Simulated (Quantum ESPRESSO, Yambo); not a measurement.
# Excitons of HfS2 (1T monolayer) on ever denser meshes, part 2 of 5

Wanted: excitons and ε₂ of HfS2 (1T monolayer), with cost.

Quantum ESPRESSO 7.5 and Yambo 5.3.0; PBE and many-body steps on it, plane waves. Known limits of the many-body steps: not at the basis limit; no spin-orbit coupling; bindings not settled in the k mesh.

So far. Step 4 (Screening and self-energy, 6×6×1 mesh, 98 bands …): The gap on the mesh goes from 1.35 eV to 3.00 eV, a correction of +1.65 eV. Step 5 (Empty states on the mesh, 6×6×1 mesh, 34 bands): On this mesh the gap is 1.346 eV.

## Step 7: Excitons

Optical absorption needs the electron-hole interaction, solved here in a basis of vertical transitions on the mesh.

This step: Bethe-Salpeter equation on PBE with a scissors shift, plane waves, norm-conserving pseudopotentials.

The input, bse2.in:

```
optics
bss
bse
em1s
dipoles
rim_cut
rim_w
RandQpts= 3000000
RandGvec= 100 RL
CUTGeo= "slab z"
RandGvecW= 9 RL
Chimod= "HARTREE"
BSKmod= "SEX"
BSEmod= "resonant"
BSSmod= "d"
BSENGexx= 20 Ry
BSENGBlk= 4 Ry
% BSEQptR
 1 | 1 |
%
% BSEBands
 10 | 15 |
%
% BEnRange
 0 | 6 | eV
%
% BDmRange
 0.05 | 0.05 | eV
%
BEnSteps= 121
% BLongDir
 1 | 0 | 0 |
%
% BndsRnXs
 5 | 34 |
%
NGsBlkXs= 4 Ry
% LongDrXs
 1 | 1 | 0 |
%
% KfnQP_E
 1.907 | 1.0 | 1.0 |
%
WRbsWF
FFTGvecs= 30 Ry
```

Command:

```console
> OMP_NUM_THREADS=2 mpirun -n 4 yambo -F bse2.in -J bse2 -C bse2 > bse2.log
```

What it wrote:

```text
 Yambo, version 5.3.0

 [02] CORE Variables Setup
 =========================

  [... cell, symmetries and grids as in the set-up ...]

  [02.05] Energies & Occupations
  ==============================

  [X] === General ===
  [X] Electronic Temperature                        :  0.000000  0.000000 [eV K]
  [X] Bosonic    Temperature                        :  0.000000  0.000000 [eV K]
  [X] Finite Temperature mode                       : no
  [X] El. density                                   :  0.12974E+24 [cm-3]
  [X] Fermi Level                                   : -1.511710 [eV]

  [X] === Gaps and Widths ===
  [X] Conduction Band Min                           :  1.346207 [eV]
  [X] Valence Band Max                              :  0.000000 [eV]
  [X] Filled Bands                                  :  12
  [X] Empty Bands                                   :   13   34
  [X] Direct Gap                                    :  2.102970 [eV]
  [X] Direct Gap localized at k                     :  1
  [X] Indirect Gap                                  :  1.346207 [eV]
  [X] Indirect Gap between kpts                     :   1   4
  [X] Last valence band width                       :  1.718067 [eV]
  [X] 1st conduction band width                     :  1.458941 [eV]

 [03] Transferred momenta grid and indexing
 ==========================================

 [BZ sampling] Q-grid is User defined and/or read from the database

 IBZ Q-points                                      :   7
 BZ  Q-points                                      :   36

 K/Q-points units:
 rlu = crystal or reduced units; cc = cartesian coordinates; iku = interal k-units

 Q [1]          [rlu]:  0.000000  0.000000  0.000000
 Q [2]          [rlu]: -0.14151E-18  0.16667       0.0000
 Q [3]          [rlu]: -0.28301E-18  0.33333       0.0000
 Q [4]          [rlu]:  0.42452E-18 -0.50000       0.0000
 Q [5]          [rlu]:  0.166667  0.166667  0.000000
 Q [6]          [rlu]:  0.166667  0.333333  0.000000
 Q [7]          [rlu]:  0.333333  0.333333  0.000000

  [03.01] X + BSE indexes
  =======================

   [03.01.01] Sigma indexes
   ========================

 [04] Coloumb potential Random Integration (RIM)
 ===============================================

 Performing RIM of v_slab

  [04.01] RIM initialization
  ==========================

  * Diagonal components only detected *

  8 x (sBL volume)        :  0.044156 [a.u.]
  sBZ random points       :  3000000
  Points outside the sBZ  :  24000829
  RL volume               :  0.198702 [a.u.]
  Integrated volume       :  0.198695 [a.u.]

  [04.02] RIM integrals
  =====================

  Gamma point sphere radius             :  0.041121 [a.u.]
  Points outside the sphere             :  2398884
  [Int_sBZ(q=0) 1/q^2]*(Vol_sBZ)^(-1/3) =:  7.558993
                                 should be <:  7.795600

  Summary of Coulomb integrals for non-metallic bands |Q|[au] RIM/Bare

  Q [1] 0.100000E-4 0.969649 * Q [2] 0.175127 1.032482
  Q [5] 0.303329 1.033839 * Q [3] 0.350254 1.028961
  Q [6] 0.463343 1.019135 * Q [4] 0.525382 1.015247
  Q [7] 0.606659 1.011640
  Non-periodic chartesian directions : none
  Optical renormalization            :  30.23562 [au]
  Polarizability dimension           : length

 [05] Coloumb potential CutOffslab
 =================================

 Cut directionsZ
 Slab Cutoff:Z
 Symmetry test passed : yes

 [06] External/Internal QP corrections
 =====================================

 [QP_apply] Action to be applied: USER defined scissor

  [06.01]  QP corrections report
  ==============================

  [K+QP] === General ===
  [K+QP] Electronic Temperature                     :  0.000000  0.000000 [eV K]
  [K+QP] Bosonic    Temperature                     :  0.000000  0.000000 [eV K]
  [K+QP] Finite Temperature mode                    : no
  [K+QP] El. density                                :  0.12974E+24 [cm-3]
  [K+QP] Fermi Level                                :  0.000000 [eV]

  [K+QP] === Gaps and Widths ===
[...]
[WARNING] [r,Vnl^pseudo] included in position and velocity dipoles.

  [WARNING] In case H contains other non local terms, these are neglected

 [08] Static Dielectric Matrix
 =============================

 [WR./bse2//ndb.em1s]------------------------------------------------------------
  Brillouin Zone Q/K grids (IBZ/BZ)                :    7   36    7   36
  RL vectors                                       :   3425 [WF]
  Coulomb cutoff potential                         : slab z
  Electronic Temperature                           :  0.000000 [K]
  Bosonic    Temperature                           :  0.000000 [K]
  Static diel. fun.  energies                      : Perdew, Burke & Ernzerhof(X)+Perdew, Burke & Ernzerhof(C)
  wavefunctions                                    : Perdew, Burke & Ernzerhof(X)+Perdew, Burke & Ernzerhof(C)
  Global Gauge                                     : length
  X matrix size                                    :  175
  X band range                                     :    5   34
  X e/h energy range                               : -1.000000 -1.000000 [eV]
  X Time ordering                                  : T
  X Hxc Kernel                                     : HARTREE
  X Drude frequency                                :  0.000000  0.000000
  X poles                                          :  100.0000 [o/o]
  RL vectors in the sum                            :   3425
  [r,Vnl] included                                 : yes
  Field direction                                  :  0.707107E-5  0.707107E-5   0.00000
  BZ energy Double Grid                            : no
  BZ energy DbGd points                            : 0
  BZ Q point size factor                           : -1.000000
  X Optical Averaged directions                    : none

 [09] Bethe Salpeter Equation driver
 ===================================

 [WARNING] Coulomb cutoff at q=0. Default/Suggested Lkind= bar

  [09.01] Bethe Salpeter Equation @q1
  ===================================

   [09.01.01] Transition pre-analysis @q1
   ======================================

   [09.01.02] Transition Groups build-up @q1
   =========================================

   [BSK] Transition groups (total):  14
   [BSK] Size (resonant):   324
   [BSK]         (total):   324
   [BSK] N. of matrices :  1

   [09.01.03] Loading Dipoles @q1
   ==============================

   [09.01.04] Independent Particles properties @q1
   ===============================================

   Optical renormalization       :  30.23562 [a.u.]
   Polarizability dimension      : length

   ==========================================================

   [BSE] Exchange components :  1855
   [BSE] Correlation components :   175  1087

    [09.01.05.01] RIM-W interpolation
    =================================

    [WARNING] RIM-W works only for 2D semiconductors with slab cutoff
    Found compatible q grid: 2D
    q_min[ 1 ]:  0.16667      0.38424E-11   0.0000     [rlu]
     0.166667  0.083333  0.000000 [iku]
    q_min[ 2 ]:  0.60819E-11  0.16667       0.0000     [rlu]
     0.60819E-11  0.16667       0.0000     [iku]
    G-vectors :   9
    G-vectors loaded:   63
    Number of interpolated frequencies:  1

    Evaluating coefficients q = 0

    [09.01.05.02] RIM-W integrals
    =============================

    8 x (sBL volume)        :  0.044156 [a.u.]
    sBZ random points       :  3000000
    Points outside the sBZ  :  24000829
    RL volume               :  0.198702 [a.u.]
    Integrated volume       :  0.198695 [a.u.]

    [09.01.05.03] RIM integrals
    ===========================

    Comparison between head Wc = W - v averages: < Wc > [au] RIM-W/RIM

     < -Wc [Q = 1] > 0.311343E-1 0.355472E-4 * < -Wc [Q = 2] > 0.004599 0.004410
     < -Wc [Q = 3] > 0.817145E-3 0.800350E-3 * < -Wc [Q = 4] > 0.272617E-3 0.269565E-3
     < -Wc [Q = 5] > 0.001195 0.001166 * < -Wc [Q = 6] > 0.388202E-3 0.383612E-3
     < -Wc [Q = 7] > 0.182112E-3 0.180853E-3

    Comparison between head Wc = W - v averages: < Wc > [au] RIM-W/RIM

     < -Wc [G = 1,G`=0] > 0.311343E-1 0.355472E-4 * < -Wc [G = 2,G`=0] >-0.002110 0.000000
     < -Wc [G = 3,G`=0] >-0.002110 0.000000 * < -Wc [G = 4,G`=0] > 0.553522E-4  0.00000
     < -Wc [G = 5,G`=0] > 0.553332E-4  0.00000 * < -Wc [G = 6,G`=0] > 0.111980E-3  0.00000
     < -Wc [G = 7,G`=0] > 0.112020E-3  0.00000 * < -Wc [G = 8,G`=0] >-0.361332E-4  0.00000
     < -Wc [G = 9,G`=0] >-0.361409E-4  0.00000

    [09.01.05.04] Screened interaction header I/O
    =============================================

    [09.01.05.05] Main kernel loop
    ==============================

    [09.01.05.06] Wave-Function Phases
    ==================================

    [BSE] WF phases found       :  73.80952 [o/o]

   [09.01.06] BSE solver(s) @q1
   ============================

   [09.01.07] Diago Solver @q1
   ===========================

 [12] Game Over & Game summary
```

This step gave:

| Quantity | Value |
| --- | --- |
| transitions in the window | 324 |
| direct gap of the transition levels | 4.010 eV |
| lowest state | 2.947 eV |
| first strong exciton (over a fiftieth of the strongest listed) | 2.986 eV |
| binding of the lowest state below the direct gap | 1.063 eV |

The lowest state lies at 2.947 eV, 1.063 eV under the direct gap.

Lines within 3 meV are set at the lowest of them, and the highest group, which the list may cut short, is left out. Exciton lines, with heights relative to the strongest:

```csv
position (eV),lines merged,"strength, relative"
2.947,1,0.0
2.986,2,64
3.001,1,0.0
3.093,2,5.2
3.182,2,0.4
3.192,1,0.6
3.215,2,100
3.218,1,0.0
3.318,2,0.3
3.353,1,0.0
3.361,1,0.0
3.369,2,0.0
3.381,1,0.0
3.401,3,0.1
```

The Im polarisability of the sheet has structure finer than the step of the table below, so its rows give means over 0.2 eV, whole bins alone (the curve runs from 0 to 6 eV). Peaks (eV: height): BSE 3.00: 46.4, 3.20: 69.3, 5.45: 11.1; no electron-hole interaction 4.00: 20.7, 4.45: 83.7.

Sheet polarisability (bohr); field along x; broadening 0.05 eV; transition window only. Limits: finite bands, cutoff and mesh; no spin-orbit coupling; exciton not shown settled in the k mesh. Table of Im polarisability of the sheet by photon energy; means over each step:

| photon energy (eV) | BSE | no electron-hole interaction |
| --- | --- | --- |
| 0.2 | 0.0446 | 0.0228 |
| 0.4 | 0.0511 | 0.0251 |
| 0.6 | 0.0590 | 0.0277 |
| 0.8 | 0.0691 | 0.0307 |
| 1.0 | 0.0821 | 0.0343 |
| 1.2 | 0.0992 | 0.0386 |
| 1.4 | 0.122 | 0.0437 |
| 1.6 | 0.155 | 0.0500 |
| 1.8 | 0.204 | 0.0578 |
| 2.0 | 0.282 | 0.0676 |
| 2.2 | 0.417 | 0.0803 |
| 2.4 | 0.689 | 0.0971 |
| 2.6 | 1.41 | 0.120 |
| 2.8 | 5.49 | 0.153 |
| 3.0 | 30.6 | 0.202 |
| 3.2 | 43.9 | 0.282 |
| 3.4 | 17.9 | 0.427 |
| 3.6 | 3.79 | 0.759 |
| 3.8 | 3.14 | 2.16 |
| 4.0 | 1.93 | 12.7 |
| 4.2 | 2.05 | 14.5 |
| 4.4 | 1.12 | 48.5 |
| 4.6 | 0.485 | 15.2 |
| 4.8 | 1.29 | 5.76 |
| 5.0 | 1.91 | 2.44 |
| 5.2 | 2.23 | 3.52 |
| 5.4 | 6.45 | 2.27 |
| 5.6 | 4.73 | 0.682 |
| 5.8 | 2.22 | 1.62 |

## Step 8: Triplet (no exchange term)

bse3.in, as its differences from bse2.in of step 7:

```diff
@@ -15,3 +15,3 @@
 BSSmod= "d"
-BSENGexx= 20 Ry
+BSENGexx= 1 RL
 BSENGBlk= 4 Ry
```

Command:

```console
> OMP_NUM_THREADS=2 mpirun -n 4 yambo -F bse3.in -J bse3,bse2_W -C bse3 > bse3.log
```

What it wrote:

```text
 Yambo, version 5.3.0

 [02] CORE Variables Setup
 =========================

  [... cell, symmetries and grids as in the set-up ...]

  [02.05] Energies & Occupations
  ==============================

  [X] === General ===
  [X] Electronic Temperature                        :  0.000000  0.000000 [eV K]
  [X] Bosonic    Temperature                        :  0.000000  0.000000 [eV K]
  [X] Finite Temperature mode                       : no
  [X] El. density                                   :  0.12974E+24 [cm-3]
  [X] Fermi Level                                   : -1.511710 [eV]

  [X] === Gaps and Widths ===
  [X] Conduction Band Min                           :  1.346207 [eV]
  [X] Valence Band Max                              :  0.000000 [eV]
  [X] Filled Bands                                  :  12
  [X] Empty Bands                                   :   13   34
  [X] Direct Gap                                    :  2.102970 [eV]
  [X] Direct Gap localized at k                     :  1
  [X] Indirect Gap                                  :  1.346207 [eV]
  [X] Indirect Gap between kpts                     :   1   4
  [X] Last valence band width                       :  1.718067 [eV]
  [X] 1st conduction band width                     :  1.458941 [eV]

 [03] Transferred momenta grid and indexing
 ==========================================

 IBZ Q-points                                      :   7
 BZ  Q-points                                      :   36

 K/Q-points units:
 rlu = crystal or reduced units; cc = cartesian coordinates; iku = interal k-units

 Q [1]          [rlu]:  0.000000  0.000000  0.000000
 Q [2]          [rlu]: -0.14151E-18  0.16667       0.0000
 Q [3]          [rlu]: -0.28301E-18  0.33333       0.0000
[...]

 [12] Game Over & Game summary
[key lines of the parts left out:]
```

The lowest triplet lies at 2.925 eV; without spin-orbit coupling triplets are dark, so no spectrum is read.

## Step 9: Empty states on the mesh, 9×9×1 mesh, 34 bands

This step: Quantum ESPRESSO 7.5; DFT, PBE, plane waves, norm-conserving pseudopotentials.

The input, pw.in:

```
&control
  calculation = 'nscf'
  prefix = 'x'
  outdir = 'o'
  pseudo_dir = 'pseudo'
/
&system
  ibrav = 0
  nat = 3
  ntyp = 2
  ecutwfc = 50.0
  nbnd = 34
  force_symmorphic = .true.
/
&electrons
  conv_thr = 1e-9
  electron_maxstep = 80
  diago_full_acc = .true.
  diago_thr_init = 5e-6
/
ATOMIC_SPECIES
  Hf 178.49 Hf.upf
  S 32.06 S.upf
CELL_PARAMETERS angstrom
  3.6538054901 -0.0000000000 0.0000000000
  -1.8269027450 3.1642883749 0.0000000000
  0.0000000000 0.0000000000 16.0000000000
ATOMIC_POSITIONS crystal
  Hf 0.0000000000 0.0000000000 0.5000000000
  S 0.3333333333 0.6666666667 0.5901837155
  S 0.6666666667 0.3333333333 0.4098162845
K_POINTS automatic
  9 9 1 0 0 0
```

Command:

```console
> OMP_NUM_THREADS=1 mpirun -n 8 pw.x -nk 4 -in pw.in > pw.out
```

What it wrote:

```text
[banner, memory and clock lines left out]
Program PWSCF v.7.5 starts

     Atomic positions and unit cell read from directory:
     o/x.save/

     Message from routine setup:
     using ibrav=0 with symmetry is DISCOURAGED, use correct ibrav instead

     bravais-lattice index     =            0
     lattice parameter (alat)  =       6.9047  a.u.
     unit-cell volume          =    1248.3549 (a.u.)^3
     number of atoms/cell      =            3
     number of atomic types    =            2
     number of electrons       =        24.00
[...]
13.0609  14.8388

          k = 0.0000 0.1283 0.0000 (  7463 PWs)   bands (ev):

[...]
13.8470  14.3792

          k = 0.0000 0.2566 0.0000 (  7445 PWs)   bands (ev):

[...]
4.1625   5.0320   5.5527   6.0787   6.3303   6.9941   7.7976   8.7556
     9.3964   9.6936  10.2294  11.0215  11.3497  11.5037  11.8974  12.6272
    13.3485  13.9336

          k = 0.0000 0.3849 0.0000 (  7434 PWs)   bands (ev):

     [... further k-points ...]

     highest occupied, lowest unoccupied level (ev):    -1.5117   -0.1463

     XML data file, pseudopotentials, collected wavefunctions
```

Run time: 3.8 s. Hardware: 8 MPI ranks; peak memory 0.49 GiB; 29 s of CPU time.

This step gave:

| Property | Result |
| --- | --- |
| gap | 1.365 eV |
| k of the valence top | 0, 0, 0 |
| k of the conduction bottom | 0, 0.4444, 0 |
| least direct gap | 2.103 eV |
| k points computed | 12 |
| lowest point of the top converged band, above the valence top | 13.54 eV |

On this mesh the gap is 1.365 eV.

## Step 10: Conversion and set-up

This step: Yambo 5.3.0; conversion and set-up on PBE, plane waves, norm-conserving pseudopotentials.

Command:

```console
> (cd o/x.save; p2y > p2y.log; mv SAVE ../..); yambo > setup.log
```

What it wrote:

```text
 Yambo, version 5.3.0

 [02] CORE Variables Setup
 =========================

  [02.01] Unit cells
  ==================

  Cell kind             :  HCP
  Atoms in the cell     :  Hf  S
  number of Hf atoms    :  1
  number of S  atoms    :  2

  List of atomic masses
  Mass of Hf    :  178.4900
  Mass of S     :  32.06000

  List of atomic coordinates    : [cc]
  Hf1       :   0.00000   0.00000  15.11781  order 1
  S1       : -0.28224E-09   3.9864       17.845      order 2
  S2       :   3.45235   1.99321  12.39105  order 3

[...]
K/Q-points units:
 rlu = crystal or reduced units; cc = cartesian coordinates; iku = interal k-units

 Q [ 1]         [rlu]:  0.000000  0.000000  0.000000
 Q [ 2]         [rlu]: -0.94338E-19  0.11111       0.0000
 Q [ 3]         [rlu]: -0.18868E-18  0.22222       0.0000
[...]
Q [ 8]         [rlu]:  0.111111  0.333333  0.000000
 Q [ 9]         [rlu]:  0.111111  0.444444  0.000000
 Q [10]         [rlu]:  0.222222  0.222222  0.000000
 Q [11]         [rlu]:  0.222222  0.333333  0.000000
 Q [12]         [rlu]:  0.333333  0.333333  0.000000

  [03.01] X indexes
  =================

   [03.01.01] Sigma indexes
   ========================

 [06] Game Over & Game summary
```

(Part 2 of 5 ends here.)

[Paths, hosts, dates, memory and timing lines, banners, echoed tables and standing remarks are left out of the program output.]

[Logs are printed without paths, hosts, clocks, repeated set-up lines and the standing remarks that a program may print on its own settings, such as how far it seeks lower states.]

[Runs of the session that timed out or met a known fault of the program may be left out.]

[Hosts, paths, dates, database ids (printed as entryN), source tags and the programs' standing remarks are cut or masked in the printed files.]
